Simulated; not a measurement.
# Alpha-Ga2Se3 ferroelectric layer monolayer in a perpendicular field, part 2 of 3

Aim: how the alpha-Ga2Se3 ferroelectric layer monolayer screens a field along its normal, and what the field does to its bands. A positive field points along +c.

Plane-wave DFT, PBE-D3(BJ), built-in PAW (set soft_1); PAW set soft_1 (the session's first sound run).

So far. Step 2 (Relaxing the slab): The lattice constant a goes from 3.840 to 3.791 Å.

### 3. Single point, field 0

A sawtooth potential applies the field, turning back in the middle of the vacuum. With the dipole correction the typed value is the field outside the slab. The induced dipole is small, so the SCF threshold is tight.

The cell differs from the one that the last finished run ended in (c 44.170 → 24.342 Å).

File input.yaml:

```yaml
crystal:
  lattice:
    - [3.7914617708, 0.0, 0.0]
    - [-1.8957308854, 3.283502211, 0.0]
    - [0.0, 0.0, 24.3416473423]
  atoms:
    - { symbol: Se, position: [0.0, 0.0, 0.3697366852] }
    - { symbol: Ga, position: [0.3333333333, 0.6666666667, 0.4171518288] }
    - { symbol: Se, position: [0.3333333333, 0.6666666667, 0.5133697205] }
    - { symbol: Ga, position: [0.6666666667, 0.3333333333, 0.5787506447] }
    - { symbol: Se, position: [0.0, 0.0, 0.6302633148] }
kpoints:
  mp_grid: { grid: [12, 12, 1] }
  band_path:
    path: [[0, 0, 0], [0.5, 0, 0], [0.33333333, 0.33333333, 0], [0, 0, 0]]
    npoints: 16
hamiltonian:
  xc: pbe
  dispersion: d3bj
  pseudopotentials: { kind: paw, paw: { folder: soft_1 } }
scf:
  occupations: { method: fermi_dirac, width: 0.02585 }
  convergence: { dr2_threshold: 1.0e-10 }
efield:
  axis: 3
  dipole_correction: true
  ramp_position: 0.97
  ramp_width: 0.06
  amplitude: 0
output:
  dos: { projected: true, e_range: [-6, 5] }
  bader: true
  write_potential: true
  write_density: true
  volumetric_format: npy
  elf: true
```

The run is started by

```sh
$ dft run input.yaml --threads 4 --pin off --max-ram 6144MiB --backend cpu --events-out ev --progress --plain --runs-dir out
```

Numbers of over 12 decimals in the logs are rounded to 6 here.

Log:

```text
[...]
Crystal: 5 atoms, lattice volume = 303.036 Å³
Basis set: ecut = 420 eV, 5913 PW (Γ)
Bands: 45, of which v1, the nominal top of the filled ones, is band 37 counted from 1 (36 counted from 0)
Symmetry: 6 space group operations
[...]
k-points: 19 of 144 (time reversal used)
[...]
SCF iter   1: F=—  HF=-23977.599848 eV  |F-HF|=—  |Δ(HF+E_count)|=         —  Δρ=2.36e-2  dr2=2.12e0  ethr=2.86e-3  p=-0.000 e·Å  D=-1.72e-6 V/Å  ΔV_dip=0.00 eV  dr2_dipole=1.87e-1  V_vac-E_F(+/−)=5.91/5.91 eV  ⟨swp⟩=1.1  Hψ=4731  notcnv=0
efield: sawtooth ramp at fractional position 0.9700 (set: `efield.ramp_position`, or a place that a band, a saddle search or an elastic batch's reference lends), width 0.0600; the density the first Hamiltonian is built on has a dipole p = -0.000 e·Å; the dipole correction subtracts the counter field D = -1.72e-6 V/Å, which shifts the + side's vacuum level by +0.00 eV against the − side's; the planar-averaged density in the ramp window peaks in size at 9.8e-6 e/Å³
[...]
SCF iter   2: F=—  HF=-23977.340941 eV  |F-HF|=—  |Δ(HF+E_count)|=   2.59e-1  Δρ=1.28e-2  dr2=2.17e0  ethr=2.86e-3  p=-0.202 e·Å  D=-1.21e-1 V/Å  ΔV_dip=2.94 eV  dr2_dipole=8.05e-1  V_vac-E_F(+/−)=6.75/3.81 eV  ⟨swp⟩=3.7  Hψ=2294  notcnv=0  defer=53
[...]
SCF iter  15: F=-23977.132544 eV  HF=-23977.132544 eV  |F-HF|=6.55e-11  |Δ(HF+E_count)|=  1.35e-10  Δρ=6.47e-8  dr2=7.21e-11  ethr=1.00e-12  p=-0.079 e·Å  D=-4.73e-2 V/Å  ΔV_dip=1.15 eV  dr2_dipole=5.63e-12  V_vac-E_F(+/−)=5.46/4.30 eV  ⟨swp⟩=3.0  Hψ=1905  notcnv=0
SCF 1 converged in 15 iterations: F = -23977.132544 eV  dr2 = 7.21e-11
[...]
NSCF: frozen V_eff on 49 k-points
efield: sawtooth ramp at fractional position 0.9700 (kept from the solve that this one continues, or follows in the run), width 0.0600; the density the first Hamiltonian is built on has a dipole p = -0.079 e·Å; the dipole correction subtracts the counter field D = -4.73e-2 V/Å, which shifts the + side's vacuum level by +1.15 eV against the − side's; the planar-averaged density in the ramp window peaks in size at 9.9e-6 e/Å³
WARN: The output density's exchange-correlation potential varies sharply where the density is thin. Do not read a vacuum level from v_tot or v_xc, or from such a field of the output density. On a cell that repeats whose density bears no net charge and no dipole along the vacuum's axis use v_es (v_loc + v_h of the components); under efield.dipole_correction with no amplitude use v_es + v_field, which holds any externa [...]
SCF converged after 15 iterations
Free energy (F): -23977.132544 eV
[...]
Internal energy: -23977.132544 eV  (E = F + TS)
E sigma→0 (E₀):  -23977.132544 eV
Fermi energy:    0.062948 eV
Dipole field:    D = -0.047305 V/Å  (p = -0.079221 e·Å, saw-weighted, corrected)
Work function:   Φ+ = 5.4557 eV   Φ− = 4.3042 eV
Levels:          The Fermi level and band energies are counted from a zero that moves with the ramp; work functions are not
[...]
--- Band table (eV; the first three rows and the last of 19) ---
  k-point 0: bands = [... 33 lower, -0.8236, -0.8236, -0.6866, -0.6866, 0.5576, 1.5683, 3.2371, 3.9255, ... 4 higher]
  k-point 1: bands = [... 33 lower, -1.4558, -1.1297, -0.9041, -0.5287, 1.0073, 1.9747, 3.5140, 3.7025, ... 4 higher]
  k-point 2: bands = [... 33 lower, -1.8270, -1.5610, -1.4011, -0.4831, 1.5036, 2.2517, 3.2384, 4.0907, ... 4 higher]
  k-point 18: bands = [... 33 lower, -3.3310, -2.9600, -2.5303, -1.0256, 1.4711, 2.0198, 3.6471, 4.5269, ... 4 higher]
--- Bader charges: 5 sites ---
  site symbol  charge [e]  shift [e]
     0     Se     -0.6622     0.0008
     1     Ga      0.9542     0.0021
     2     Se     -0.7110     0.0000
     3     Ga      1.0301     0.0015
     4     Se     -0.6112     0.0002
  estimated error of the sums over rays = 3.9e-4 e
```

It took 28 s on 4 threads of AMD EPYC 7R13 (Zen 3), shared host; peak memory 0.94 GiB; 1.8 min of CPU time.

The column dr2 measures how far the density is from self-consistency, as an energy; F and HF (Harris–Foulkes) agree once it is small.

This step gave:

```yaml
gap_on_the_k_mesh: 1.041 eV
dipole_along_the_normal: -0.07922 e·Å
gap_along_the_path: 1.039 eV
smallest_direct_gap_along_the_path: 1.244 eV
step_between_the_vacuum_levels: 1.151 eV
ionisation_energy_upper_face: 6.000 eV
electron_affinity_upper_face: 4.961 eV
ionisation_energy_lower_face: 4.848 eV
gap_the_smaller_of_path_and_mesh: 1.039 eV
```

Running mean over a fixed 2.6 Å (it still follows the layers) of the planar mean; the ramp of the sawtooth is left out. The electron's electrostatic potential energy less the Fermi level by z:

```tsv
z (Å)	electron's electrostatic potential energy less the Fermi level (eV)
3	4.30
4	4.30
5	4.30
6	4.27
7	3.61
8	0.824
9	-1.85
10	-1.83
11	-0.0979
12	-0.619
13	-0.960
14	-1.66
15	-1.07
16	0.803
17	3.96
18	5.36
19	5.45
20	5.46
21	5.46
```

The density of states has structure finer than the step of the table below, so its rows give means over 0.25 eV, whole bins alone (the curve runs from -6 to 2.49 eV). Peaks (eV: height): -4.700: 7.62, -4.210: 6.00, -4.070: 6.60, -3.020: 12.2, -1.640: 9.46, -1.120: 6.88, 1.440: 7.01.

The density of states by energy, zero at the Fermi level of the run, which the smearing sets inside the gap; means over each step:

```tsv
energy (eV)	density of states (states/eV a cell)
-5.75	0.544
-5.50	0.464
-5.25	0.447
-5.00	0.973
-4.75	4.19
-4.50	3.66
-4.25	2.92
-4.00	3.44
-3.75	2.20
-3.50	2.38
-3.25	4.20
-3.00	4.84
-2.75	4.12
-2.50	3.31
-2.25	2.90
-2.00	2.60
-1.75	4.07
-1.50	2.41
-1.25	3.03
-1.00	3.62
-0.75	2.30
-0.50	0.386
-0.25	0
0.00	0
0.25	0
0.50	0.0154
0.75	0.838
1.00	1.45
1.25	2.52
1.50	4.67
1.75	1.93
2.00	2.63
2.25	2.07
```

Projected DOS per atom over height of the atomic layer and energy from the Fermi level. Layers: Se Ga Se Ga Se from below.

Ten even steps from '0' (0.00 states/eV) to '9' (2.12 states/eV), each cell a mean:
```
12111
23111
34233
12011
00000
00000
00000
00000
00704
00607
10419
10315
30414
61423
81323
61111
41312
52211
43633
10000
00000
00000
```
Columns: height of the atomic layer (Å) from 9 to 15.3 (not evenly spaced); rows upwards: energy from the Fermi level (eV) from -5.96 to 2.41.

Electronic bands along the path, in eV, zero at the Fermi level of the run, which the smearing sets inside the gap:

```tsv
point	band 34	band 35	band 36	band 37	band 38	band 39	band 40	band 41
Γ	-0.89	-0.89	-0.75	-0.75	0.49	1.51	3.17	3.86
halfway	-2.30	-2.04	-1.62	-0.62	1.29	1.94	2.96	4.21
M	-2.89	-2.66	-1.62	-0.85	0.63	1.02	2.28	3.99
halfway	-3.12	-2.97	-2.03	-1.13	1.31	1.70	3.12	4.13
K	-3.39	-3.02	-2.59	-1.09	1.41	1.96	3.58	4.46
halfway	-3.08	-1.85	-1.51	-1.22	1.71	2.41	3.36	3.74
Γ	-0.89	-0.89	-0.75	-0.75	0.49	1.51	3.17	3.86
```

Electrostatic potential energy in the ca plane at fractional y = 0.667, with atoms of Ga and Se within 0.2 Å of it. With pseudopotentials it is smooth inside the atoms' cores, unlike the true potential.

Values in units of 1e0 eV, 6 rows by 16 columns, each cell a mean:
```
 4.9  4.8  4.8  4.7  4.7  4.5  2.8 -3.0  0.0  2.7  3.7  2.2 -2.8 -3.1  0.5  4.8
 4.9  4.8  4.8  4.7  4.7  4.5  3.0 -1.8 -0.6  2.0  2.9  1.6 -2.0 -1.8  1.3  4.8
 4.9  4.8  4.8  4.7  4.7  4.5  3.7 -0.1 -6.5 -4.1 -5.7 -7.4  0.7  2.1  3.6  5.0
 4.9  4.8  4.8  4.7  4.7  4.5  3.8 -2.5  2.3 -3.8 -7.3 -5.4 -0.2  3.6  4.4  5.1
 4.9  4.8  4.8  4.7  4.7  4.5  3.8 -1.9 -0.5 -4.8 -8.6 -7.9  0.3  3.3  4.3  5.0
 4.9  4.8  4.8  4.7  4.7  4.5  3.5 -0.1 -5.6 -1.9 -2.2 -3.7  0.5  1.1  2.9  4.9
```
Columns run along c (16.0 Å, from fractional 0.06 to 0.72 of the cell; values clipped at the 3rd and 97th percentile), rows up along a (3.8 Å). Atoms in or near the plane, at fractional coordinates: Ga at (0.42, 0.33), Se at (0.51, 0.33).

ELF in the ca plane at fractional y = 0.667, with atoms of Ga and Se within 0.2 Å of it. It is the smooth field of the valence electrons, not physical close to the nuclei.

Ten even steps from '0' (0.00) to '9' (0.81), each cell a mean:
```
00000000000000013678887631012333223578887642
00000000000000024688887631000011223589998742
00000000000000013578887531113454323578887631
00000000000000001245665432357899632356654310
00000000000000000012343223478999952122221100
00000000000000000001222002488646862000000000
00000000000000000000221001488314862000000000
00000000000000000001222102488657962000000000
00000000000000000123443223478999852123322100
00000000000000001356676432246898632456665421
```
Columns run along c (16.0 Å, from fractional 0.06 to 0.72 of the cell), rows up along a (3.8 Å). Atoms in or near the plane, at fractional coordinates: Ga at (0.42, 0.33), Se at (0.51, 0.33).

Valence density in the ca plane at fractional y = 0.667, with atoms of Ga and Se within 0.2 Å of it. It is the smooth field of the valence electrons, not physical close to the nuclei.

Values in e/Å³, 6 rows by 16 columns, each cell a mean:
```
 0  0  0  0  0  0  0  0  0  0  0  0  0  0  0  0
 0  0  0  0  0  0  0  0  0  0  0  0  0  0  0  0
 0  0  0  0  0  0  0  0  1  0  1  1  0  0  0  0
 0  0  0  0  0  0  0  0 13  3  7 12  0  0  0  0
 0  0  0  0  0  0  0  0  7  2  4  6  0  0  0  0
 0  0  0  0  0  0  0  0  0  0  0  0  0  0  0  0
```
Columns run along c (16.0 Å, from fractional 0.06 to 0.72 of the cell), rows up along a (3.8 Å). Atoms in or near the plane, at fractional coordinates: Ga at (0.42, 0.33), Se at (0.51, 0.33).

The gap is 1.04 eV, with the valence edge 6.00 eV and the conduction edge 4.96 eV under the upper vacuum level.

### 4. Atoms held, field 0.05 V/Å

input.yaml: that of step 3 with these lines changed.

```diff
@@ -28,6 +28,4 @@
   ramp_width: 0.06
-  amplitude: 0
+  amplitude: 0.05
 output:
-  dos: { projected: true, e_range: [-6, 5] }
-  bader: true
   write_potential: true
@@ -35,2 +33 @@
   volumetric_format: npy
-  elf: true
```

Log:

```text
[...]
Crystal: 5 atoms, lattice volume = 303.036 Å³
Basis set: ecut = 420 eV, 5913 PW (Γ)
Bands: 45, of which v1, the nominal top of the filled ones, is band 37 counted from 1 (36 counted from 0)
Symmetry: 6 space group operations
[...]
k-points: 19 of 144 (time reversal used)
[...]
k-point 0: bands = [... 33 lower, -0.8164, -0.8164, -0.6821, -0.6821, 0.5498, 1.5750, 3.2388, 3.8122, ... 4 higher]
  k-point 1: bands = [... 33 lower, -1.4472, -1.1235, -0.8989, -0.5233, 0.9994, 1.9803, 3.4924, 3.6980, ... 4 higher]
  k-point 2: bands = [... 33 lower, -1.8256, -1.5549, -1.3930, -0.4778, 1.4979, 2.2533, 3.2272, 4.0799, ... 4 higher]
  k-point 18: bands = [... 33 lower, -3.3260, -2.9683, -2.5255, -1.0172, 1.4727, 2.0140, 3.6425, 4.5227, ... 4 higher]
[key lines of the parts left out:]
SCF converged after 15 iterations
Free energy (F): -23977.129290 eV
Fermi energy:    0.061797 eV
Dipole field:    D = -0.030413 V/Å  (p = -0.050931 e·Å, saw-weighted, corrected)
```

Run time: 14 s. Hardware: 4 threads; peak memory 0.82 GiB.

The dipole is -0.0509 e·Å, 0.0283 e·Å from its value without field, and the gap 1.026 eV.

### 5. Single point, field -0.05 V/Å

input.yaml: that of step 4 with these lines changed.

```diff
@@ -28,3 +28,3 @@
   ramp_width: 0.06
-  amplitude: 0.05
+  amplitude: -0.05
 output:
```

Log:

```text
[...]
Crystal: 5 atoms, lattice volume = 303.036 Å³
Basis set: ecut = 420 eV, 5913 PW (Γ)
Bands: 45, of which v1, the nominal top of the filled ones, is band 37 counted from 1 (36 counted from 0)
Symmetry: 6 space group operations
[...]
k-points: 19 of 144 (time reversal used)
[...]
k-point 0: bands = [... 33 lower, -0.8313, -0.8313, -0.6912, -0.6912, 0.5650, 1.5614, 3.2340, 4.0028, ... 4 higher]
  k-point 1: bands = [... 33 lower, -1.4648, -1.1363, -0.9095, -0.5342, 1.0147, 1.9689, 3.5285, 3.7063, ... 4 higher]
  k-point 2: bands = [... 33 lower, -1.8286, -1.5674, -1.4095, -0.4887, 1.5089, 2.2500, 3.2482, 4.0929, ... 4 higher]
  k-point 18: bands = [... 33 lower, -3.3363, -2.9519, -2.5353, -1.0341, 1.4692, 2.0254, 3.6515, 4.5308, ... 4 higher]
[key lines of the parts left out:]
SCF converged after 14 iterations
Free energy (F): -23977.137212 eV
Fermi energy:    0.063751 eV
Dipole field:    D = -0.064192 V/Å  (p = -0.107502 e·Å, saw-weighted, corrected)
```

It took 13 s on 4 threads; peak memory 0.83 GiB; 51 s of CPU time.

The dipole is -0.108 e·Å, -0.0283 e·Å from its value without field, and the gap 1.052 eV.

### 6. Single point, field 0.1 V/Å

input.yaml: that of step 5 with these lines changed.

```diff
@@ -26,5 +26,5 @@
   dipole_correction: true
-  ramp_position: 0.97
-  ramp_width: 0.06
-  amplitude: -0.05
+  ramp_position: 0.9548
+  ramp_width: 0.0904
+  amplitude: 0.1
 output:
```

Log:

```text
[...]
Crystal: 5 atoms, lattice volume = 303.036 Å³
Basis set: ecut = 420 eV, 5913 PW (Γ)
Bands: 45, of which v1, the nominal top of the filled ones, is band 37 counted from 1 (36 counted from 0)
Symmetry: 6 space group operations
[...]
k-points: 19 of 144 (time reversal used)
[...]
k-point 0: bands = [... 33 lower, -0.8096, -0.8096, -0.6777, -0.6777, 0.5417, 1.5816, 3.2381, 3.6911, ... 4 higher]
  k-point 1: bands = [... 33 lower, -1.4389, -1.1175, -0.8939, -0.5182, 0.9911, 1.9858, 3.4599, 3.6919, ... 4 higher]
  k-point 2: bands = [... 33 lower, -1.8243, -1.5490, -1.3851, -0.4727, 1.4917, 2.2546, 3.2140, 4.0448, ... 4 higher]
  k-point 18: bands = [... 33 lower, -3.3212, -2.9767, -2.5210, -1.0091, 1.4741, 2.0079, 3.6377, 4.5181, ... 4 higher]
[key lines of the parts left out:]
SCF converged after 15 iterations
Free energy (F): -23977.127451 eV
Fermi energy:    0.060318 eV
Dipole field:    D = -0.013518 V/Å  (p = -0.022639 e·Å, saw-weighted, corrected)
```

Wall time 13 s (4 threads); peak memory 0.83 GiB; 50 s of CPU time.

The dipole is -0.0226 e·Å, 0.0566 e·Å from its value without field, and the gap 1.012 eV.

### 7. Single point, field 0.2 V/Å

input.yaml: that of step 6 with these lines changed.

```diff
@@ -28,3 +28,3 @@
   ramp_width: 0.0904
-  amplitude: 0.1
+  amplitude: 0.2
 output:
```

Log:

```text
[...]
Crystal: 5 atoms, lattice volume = 303.036 Å³
Basis set: ecut = 420 eV, 5913 PW (Γ)
Bands: 45, of which v1, the nominal top of the filled ones, is band 37 counted from 1 (36 counted from 0)
Symmetry: 6 space group operations
[...]
k-points: 19 of 144 (time reversal used)
[...]
k-point 0: bands = [... 33 lower, -0.7976, -0.7976, -0.6687, -0.6687, 0.5241, 1.5943, 3.2110, 3.4307, ... 4 higher]
  k-point 1: bands = [... 33 lower, -1.4231, -1.1064, -0.8844, -0.5084, 0.9733, 1.9962, 3.3311, 3.6610, ... 4 higher]
  k-point 2: bands = [... 33 lower, -1.8222, -1.5381, -1.3700, -0.4632, 1.4780, 2.2563, 3.1786, 3.8289, ... 4 higher]
  k-point 18: bands = [... 33 lower, -3.3123, -2.9938, -2.5126, -0.9936, 1.4759, 1.9950, 3.6273, 4.5078, ... 4 higher]
[key lines of the parts left out:]
SCF converged after 14 iterations
Free energy (F): -23977.128019 eV
Fermi energy:    0.056396 eV
Dipole field:    D = 0.020299 V/Å  (p = 0.033994 e·Å, saw-weighted, corrected)
```

The job ended after 13 s (4 threads; peak memory 0.82 GiB; 49 s of CPU time).

The dipole is 0.0340 e·Å, 0.113 e·Å from its value without field, and the gap 0.985 eV.

### 8. Atoms held, field 0.3 V/Å

input.yaml: that of step 7 with these lines changed.

```diff
@@ -26,6 +26,8 @@
   dipole_correction: true
-  ramp_position: 0.9548
-  ramp_width: 0.0904
-  amplitude: 0.2
+  ramp_position: 0.9519
+  ramp_width: 0.0963
+  amplitude: 0.3
 output:
+  dos: { projected: true, e_range: [-6, 5] }
+  bader: true
   write_potential: true
@@ -33 +35,2 @@
   volumetric_format: npy
+  elf: true
```

Log:

```text
[...]
Crystal: 5 atoms, lattice volume = 303.036 Å³
Basis set: ecut = 420 eV, 5913 PW (Γ)
Bands: 45, of which v1, the nominal top of the filled ones, is band 37 counted from 1 (36 counted from 0)
Symmetry: 6 space group operations
[...]
k-points: 19 of 144 (time reversal used)
[...]
k-point 18: bands = [... 33 lower, -3.3046, -3.0117, -2.5053, -0.9791, 1.4763, 1.9809, 3.6157, 4.4955, ... 4 higher]
--- Bader charges: 5 sites ---
  site symbol  charge [e]  shift [e]
     0     Se     -0.6799     0.0008
     1     Ga      0.9526     0.0021
     2     Se     -0.7077     0.0001
     3     Ga      1.0269     0.0015
     4     Se     -0.5919     0.0002
  estimated error of the sums over rays = 4.5e-4 e
[key lines of the parts left out:]
SCF converged after 13 iterations
Free energy (F): -23977.134251 eV
Fermi energy:    0.050893 eV
Dipole field:    D = 0.054149 V/Å  (p = 0.090683 e·Å, saw-weighted, corrected)
```

It took 26 s on 4 threads; peak memory 0.91 GiB.

The dipole is 0.0907 e·Å, 0.170 e·Å from its value without field, and the gap 0.957 eV.

### 9. Response, atoms held

This step: plane-wave DFT, PBE-D3(BJ), built-in PAW (set soft_1); response to a field along the normal, atoms held; PAW set soft_1.

The dipoles give the slope, and the difference of two potentials shows where the field is screened.

This step gave:

* equivalent conductor thickness p/(ε₀AE): 8.223 Å
* distance between the outer atoms: 6.342 Å

Table of dipole of the cell by applied field:

```tsv
applied field (V/Å)	dipole of the cell (e·Å)
-0.050	-0.108
0.000	-0.0792
0.050	-0.0509
0.100	-0.0226
0.200	0.0340
0.300	0.0907
```

Local field over the applied field, running mean. From the potentials at -0.05 and 0.05 V/Å; running mean over 2.5 Å. The local field over applied field by z:

z (Å), local field over applied field and a bar:
```
      4.5      0.999 ##############################
      5.0      0.996 ##############################
      5.5      0.987 ##############################
      6.0      0.964 #############################
      6.5      0.908 ###########################
      7.0      0.797 ########################
      7.5      0.638 ###################
      8.0      0.460 #############
      8.5      0.286 ########
      9.0      0.155 ###
      9.5      0.100 ##
     10.0      0.091 #
     10.5      0.093 ##
     11.0      0.100 ##
     11.5      0.086 #
     12.0      0.053 
     12.5      0.045 
     13.0      0.051 
     13.5      0.047 
     14.0      0.054 
     14.5      0.074 #
     15.0      0.102 ##
     15.5      0.189 #####
     16.0      0.340 #########
     16.5      0.518 ###############
     17.0      0.692 ####################
     17.5      0.840 #########################
     18.0      0.932 ############################
     18.5      0.974 #############################
     19.0      0.991 ##############################
     19.5      0.997 ##############################
     20.0      0.999 ##############################
```

Electrons, planar mean, per unit field. Induced electron density against z:

```tsv
z (Å)	induced electron density (e/Å³ per V/Å)
4.5	5.8e-6
5.0	1.9e-5
5.5	5.8e-5
6.0	1.7e-4
6.5	4.7e-4
7.0	0.00118
7.5	0.00253
8.0	0.00350
8.5	0.00185
9.0	9.3e-4
9.5	2.2e-4
10.0	-0.00117
10.5	-7.6e-4
11.0	9.6e-4
11.5	5.2e-4
12.0	3.1e-4
12.5	7.0e-4
13.0	-0.00105
13.5	-9.9e-4
14.0	9.2e-4
14.5	7.2e-4
15.0	-6.2e-4
15.5	-9.9e-4
16.0	-0.00262
16.5	-0.00345
17.0	-0.00204
17.5	-8.8e-4
18.0	-3.3e-4
18.5	-1.2e-4
19.0	-3.8e-5
19.5	-1.2e-5
20.0	-3.5e-6
```

The smaller of the gaps on the path and on the k-mesh, counted as 0 under 0.03 eV. Gap against applied field:

```tsv
applied field (V/Å)	gap (eV)
-0.050	1.05
0.000	1.04
0.050	1.03
0.100	1.01
0.200	0.985
0.300	0.957
```

By hand: between -0.05 and 0.05 V/Å the dipole changes by 0.05657 e·Å, a slope of 0.5657 e·Å²/V. A perfect conductor of thickness t has p = ε₀AEt, so t = 180.95 × 0.5657 / 12.449 = 8.22 Å (e/ε₀ = 180.95 V·Å, A in Å²).

The induced dipole is that of a conductor 8.22 Å thick.

[end of part 2 of 3]

[Logs are printed without paths, hosts, clocks, repeated set-up lines and the standing remarks that a program may print on its own settings, such as how far it seeks lower states.]

[Hosts, paths, dates, database ids (printed as entryN), source tags and the programs' standing remarks are cut or masked in the printed files.]

[Maps of the electrostatic potential energy from the program leave out the sawtooth potential of an applied field or a dipole correction, so their vacuum need not be flat; planar profiles and work functions include it.]

[The density of states shown here was stored with 400 of the rows of the run's finer table, so its peaks can read low, often by over a quarter, or be missed, and its means over a window can be off by a tenth or more.]
